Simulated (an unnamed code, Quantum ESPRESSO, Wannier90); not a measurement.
# zigzag Sn chain, bond 2.75 Å, width 1.6 Å: Wannier functions and conductance, part 2 of 5

Aim: a Wannier model and the conductance steps that follow from it, for this wire: zigzag Sn chain, bond 2.75 Å, width 1.6 Å.

Quantum ESPRESSO 7.5 and Wannier90 3.1.0; plane-wave DFT, LDA, GBRV ultrasoft pseudopotentials; cross-check by the unnamed code with PAW datasets.

So far. Step 2 (SCF with pw.x): The run needed 14 iterations to bring the estimated error under 1e-07 Ry; the largest force on any atom, held or free, is 0.54 eV/Å.

### Step 4. Neighbour list from wannier90 -pp

Level of this step: maximally localised Wannier functions and ballistic conductance; plane-wave DFT, LDA, GBRV ultrasoft pseudopotentials (Wannier90).

The .win file sets projections and windows: states in the frozen window are kept exactly, the outer window gives room to disentangle.

wan.win reads:

```
num_wann = 8
num_bands = 28
num_iter = 200
num_print_cycles = 20
conv_tol = 1e-8
conv_window = 5
guiding_centres = true
dis_num_iter = 1500
dis_conv_tol = 1e-8
dis_win_min = -13.0200
dis_win_max = 6.9800
dis_froz_max = -0.5200
search_shells = 120
fermi_energy = -2.0200

transport = true
transport_mode = bulk
one_dim_axis = z
dist_cutoff = 17.79
dist_cutoff_mode = one_dim
tran_win_min = -4.0
tran_win_max = 2.0
tran_energy_step = 0.02

bands_plot = true
bands_num_points = 96
begin kpoint_path
G 0.0 0.0 0.0 Z 0.0 0.0 0.5
end kpoint_path

begin projections
Sn:s;p
end projections

begin unit_cell_cart
ang
  9.0000000000 0.0000000000 0.0000000000
  0.0000000000 8.0000000000 0.0000000000
  0.0000000000 0.0000000000 4.4732538493
end unit_cell_cart

begin atoms_frac
  Sn -0.0888888889 0.0000000000 0.0000000000
  Sn 0.0888888889 0.0000000000 0.5000000000
end atoms_frac

mp_grid = 1 1 8
begin kpoints
  0.0 0.0 0.0000000000
  0.0 0.0 0.1250000000
  0.0 0.0 0.2500000000
  0.0 0.0 0.3750000000
  0.0 0.0 0.5000000000
  0.0 0.0 0.6250000000
  0.0 0.0 0.7500000000
  0.0 0.0 0.8750000000
end kpoints
```

Run with:

```console
> OMP_NUM_THREADS=1 wannier90.x -pp wan > wan.pp.log
```

Log:

```text
+---------------------------------------------------+
             |                                                   |
             |                   WANNIER90                       |
             |                                                   |
             +---------------------------------------------------+
             |                                                   |
             |        Welcome to the Maximally-Localized         |
             |        Generalized Wannier Functions code         |
             |                             |
             |                                                   |
             |                                                   |
             |  Wannier90 Developer Group:                       |
             |    Giovanni Pizzi    (EPFL)                       |
             |    Valerio Vitale    (Cambridge)                  |
             |    David Vanderbilt  (Rutgers University)         |
             |    Nicola Marzari    (EPFL)                       |
             |    Ivo Souza         (Universidad del Pais Vasco) |
             |    Arash A. Mostofi  (Imperial College London)    |
             |    Jonathan R. Yates (University of Oxford)       |
             |                                                   |
             |  For the full list of Wannier90 3.x authors,      |
             |  please check the code documentation and the      |
             |  README on the GitHub page of the code            |
             |                                                   |
             |                                                   |
             |  Please cite                                      |
             |                                                   |
             |  [ref] "Wannier90 as a community code:            |
             |        new features and applications",            |
             |        G. Pizzi et al., J. Phys. Cond. Matt. 32,  |
             |        165902 (2020).                             |
             |            |
             |                                                   |
             |  in any publications arising from the use of      |
             |  this code. For the method please cite            |
             |                                                   |
             |  [ref] "Maximally Localized Generalised Wannier   |
             |         Functions for Composite Energy Bands"     |
             |         N. Marzari and D. Vanderbilt              |
             |         Phys. Rev. B 56 12847 (1997)              |
             |                                                   |
             |  [ref] "Maximally Localized Wannier Functions     |
             |         for Entangled Energy Bands"               |
             |         I. Souza, N. Marzari and D. Vanderbilt    |
             |         Phys. Rev. B 65 035109 (2001)             |
             |                                                   |
             |                                                   |
             | Copyright (c) 1996-2020                           |
             |        The Wannier90 Developer Group and          |
             |        individual contributors                    |
             |                                                   |
             |      Release: 3.1.0        5th March    2020      |
             |                                                   |
             | This program is free software; you can            |
             | redistribute it and/or modify it under the terms  |
             | of the GNU General Public License as published by |
             | the Free Software Foundation; either version 2 of |
             | the License, or (at your option) any later version|
             |                                                   |
             | This program is distributed in the hope that it   |
             | will be useful, but WITHOUT ANY WARRANTY; without |
             | even the implied warranty of MERCHANTABILITY or   |
             | FITNESS FOR A PARTICULAR PURPOSE. See the GNU     |
             | General Public License for more details.          |
             |                                                   |
             | You should have received a copy of the GNU General|
             | Public License along with this program; if not,   |
             | write to the Free Software Foundation, Inc.,      |
             | 675 Mass Ave, Cambridge, MA 02139, USA.           |
             |                                                   |
             +---------------------------------------------------+
             +---------------------------------------------------+

 ******************************************************************************
 * -> Using CODATA 2006 constant values                                       *
 *    (                      *
 * -> Using Bohr value from CODATA                                            *
 ******************************************************************************

 Running in serial (with parallel executable)

                                    ------
                                    SYSTEM
                                    ------

                              Lattice Vectors (Ang)
                    a_1     9.000000   0.000000   0.000000
                    a_2     0.000000   8.000000   0.000000
                    a_3     0.000000   0.000000   4.473254

                   Unit Cell Volume:     322.07428  (Ang^3)

                        Reciprocal-Space Vectors (Ang^-1)
                    b_1     0.698132   0.000000   0.000000
                    b_2     0.000000   0.785398   0.000000
                    b_3     0.000000   0.000000   1.404612

 *----------------------------------------------------------------------------*
 |   Site       Fractional Coordinate          Cartesian Coordinate (Ang)     |
 +----------------------------------------------------------------------------+
 | Sn   1  -0.08889   0.00000   0.00000   |   -0.80000   0.00000   0.00000    |
 | Sn   2   0.08889   0.00000   0.50000   |    0.80000   0.00000   2.23663    |
 *----------------------------------------------------------------------------*
                                ------------
                                K-POINT GRID
                                ------------

             Grid size =  1 x  1 x  8      Total points =    8

 *---------------------------------- MAIN ------------------------------------*
 |  Number of Wannier Functions               :                 8             |
[...]
|  Iterations before starting guiding centres:                 0             |
 |  Iterations between using guiding centres  :                 1             |
 *----------------------------------------------------------------------------*
 *------------------------------- DISENTANGLE --------------------------------*
 |  Using band disentanglement                :                 T             |
 |  Total number of iterations                :              1500             |
 |  Mixing ratio                              :             0.500             |
 |  Convergence tolerence                     :         1.000E-08             |
 |  Convergence window                        :                 3             |
 *----------------------------------------------------------------------------*
 *-------------------------------- PLOTTING ----------------------------------*
 |  Plotting interpolated bandstructure       :                 T             |
 |   Number of K-path sections                :                 1             |
 |   Divisions along first K-path section     :                96             |
 |   Output format                            :           gnuplot             |
 |   Output mode                              :               s-k             |
 *----------------------------------------------------------------------------*
 |   K-space path sections:                                                   |
 |    From: G       0.000  0.000  0.000     To: Z       0.000  0.000  0.500   |
 *----------------------------------------------------------------------------*
 *------------------------------- TRANSPORT ----------------------------------*
 |  Transport mode                            :              bulk             |
 |   Hamiltonian from external files          :                 F             |
 |   System extended in                       :                 z             |
 |   Centre of the unit cell to which WF are translated (fract. coords):      |
 |                                       0.000000,    0.000000,    0.000000   |
 |  Fermi energy (eV)                         :            -2.020             |
 *----------------------------------------------------------------------------*

 *---------------------------------- K-MESH ----------------------------------*
 +----------------------------------------------------------------------------+
 |                    Distance to Nearest-Neighbour Shells                    |
 |                    ------------------------------------                    |
 |          Shell             Distance (Ang^-1)          Multiplicity         |
 |          -----             -----------------          ------------         |
 |             1                   0.175576                      2            |
 |             2                   0.351153                      2            |
 |             3                   0.526729                      2            |
 |             4                   0.698132                      2            |
 |             5                   0.702306                      2            |
 |             6                   0.719871                      4            |
 |             7                   0.781471                      4            |
 |             8                   0.785398                      2            |
 |             9                   0.804784                      4            |
 |            10                   0.860325                      4            |
 |            11                   0.874547                      4            |
 |            12                   0.877882                      2            |
 |            13                   0.945671                      4            |
 |            14                   0.990263                      4            |
 |            15                   1.050827                      4            |
 |            16                   1.053459                      2            |
[...]
|           113                   2.355867                      4            |
 |           114                   2.356194                      2            |
 |           115                   2.362727                      4            |
 |           116                   2.376786                      8            |
 |           117                   2.382218                      4            |
 |           118                   2.383198                      4            |
 |           119                   2.386874                      4            |
 |           120                   2.402919                      8            |
 +----------------------------------------------------------------------------+
 | The b-vectors are chosen automatically                                     |
 | SVD found small singular value, Rejecting this shell and trying the next   |
 | SVD found small singular value, Rejecting this shell and trying the next   |
 | The following shells are used:   1,  4,  8                                 |
 +----------------------------------------------------------------------------+
 |                        Shell   # Nearest-Neighbours                        |
 |                        -----   --------------------                        |
 |                          1               2                                 |
 |                          4               2                                 |
 |                          8               2                                 |
 +----------------------------------------------------------------------------+
 | Completeness relation is fully satisfied [Eq. (B1), PRB 56, 12847 (1997)]  |
 +----------------------------------------------------------------------------+
 |                  b_k Vectors (Ang^-1) and Weights (Ang^2)                  |
 |                  ----------------------------------------                  |
 |            No.         b_k(x)      b_k(y)      b_k(z)        w_b           |
 |            ---        --------------------------------     --------        |
 |             1         0.000000    0.000000    0.175576    16.219495        |
 |             2         0.000000    0.000000   -0.175576    16.219495        |
 |             3         0.698132    0.000000    0.000000     1.025877        |
 |             4        -0.698132    0.000000    0.000000     1.025877        |
 |             5         0.000000    0.785398    0.000000     0.810569        |
 |             6         0.000000   -0.785398    0.000000     0.810569        |
 +----------------------------------------------------------------------------+
 |                           b_k Directions (Ang^-1)                          |
 |                           -----------------------                          |
 |            No.           x           y           z                         |
 |            ---        --------------------------------                     |
 |             1         0.000000    0.000000    0.175576                     |
 |             2         0.698132    0.000000    0.000000                     |
 |             3         0.000000    0.785398    0.000000                     |
 +----------------------------------------------------------------------------+

 *============================================================================*

 Starting a new Wannier90 calculation ...

 Exiting... wan.nnkp written.
```

### Step 5. Overlaps and projections

pw2wannier90.x computes the overlaps between neighbouring k-points and the projections.

wan.p2w.in reads:

```
&inputpp
  prefix = 'nscf'
  outdir = './out'
  seedname = 'wan'
  write_mmn = .true.
  write_amn = .true.
  write_unk = .false.
/
```

Run with:

```console
> OMP_NUM_THREADS=1 mpirun -n 2 pw2wannier90.x -in wan.p2w.in > wan.p2w.out
```

Log:

```text
[banner, memory and clock lines left out]
Program PW2WANNIER v.7.5 starts

          URL

     Reading nscf_save data

     ./out/nscf.save/

     IMPORTANT: XC functional enforced from input :
     Exchange-correlation= PZ
                           (   1   1   0   0   0   0   0)
     Any further DFT definition will be discarded
     Please, verify this is what you really want

     negative rho (up, down):  2.318E-06 0.000E+00
     Reading collected, re-writing distributed wavefunctions

      Spin CASE ( default = unpolarized )

  Wannier mode is: standalone

  -----------------
  *** Reading nnkp
  -----------------

  Checking info from wannier.nnkp file

  - Real lattice is ok
  - Reciprocal lattice is ok
  - K-points are ok
  - Number of wannier functions is ok (  8)
  - All guiding functions are given

  Projections:
   -0.088890    0.000000    0.000000  0  1  1    1.000000
   -0.088890    0.000000    0.000000  1  1  1    1.000000
   -0.088890    0.000000    0.000000  1  2  1    1.000000
   -0.088890    0.000000    0.000000  1  3  1    1.000000
    0.088890    0.000000    0.248514  0  1  1    1.000000
    0.088890    0.000000    0.248514  1  1  1    1.000000
    0.088890    0.000000    0.248514  1  2  1    1.000000
    0.088890    0.000000    0.248514  1  3  1    1.000000

  Reading data about k-point neighbours

  All neighbours are found

  Opening pp-files

  *** Compute  A projections

  Number of local k points =        8
       1       2       3       4       5       6       7       8
  AMN calculated

  ---------------
  *** Compute  M
  ---------------

  Number of local k points =        8
       1       2       3       4       5       6       7       8
  MMN calculated

  *** Orbital terms are not computed

  *** SHC terms are not computed

  ----------------
  *** Write bands
  ----------------

  *** Plot info is not printed

  *** Parity info is not printed

  ------------
  *** Stop pp
  ------------

     Internal routines:
```

Hardware: 2 MPI ranks.

(Part 2 of 5 ends here.)

[Logs are printed without paths, hosts, clocks, repeated set-up lines and the standing remarks that a program may print on its own settings, such as how far it seeks lower states.]

[Hosts, paths, dates, database ids (printed as entryN), source tags and the programs' standing remarks are cut or masked in the printed files.]

[Maps of the electrostatic potential energy from the unnamed code leave out the sawtooth potential of an applied field or a dipole correction, so their vacuum need not be flat; planar profiles and work functions include it.]
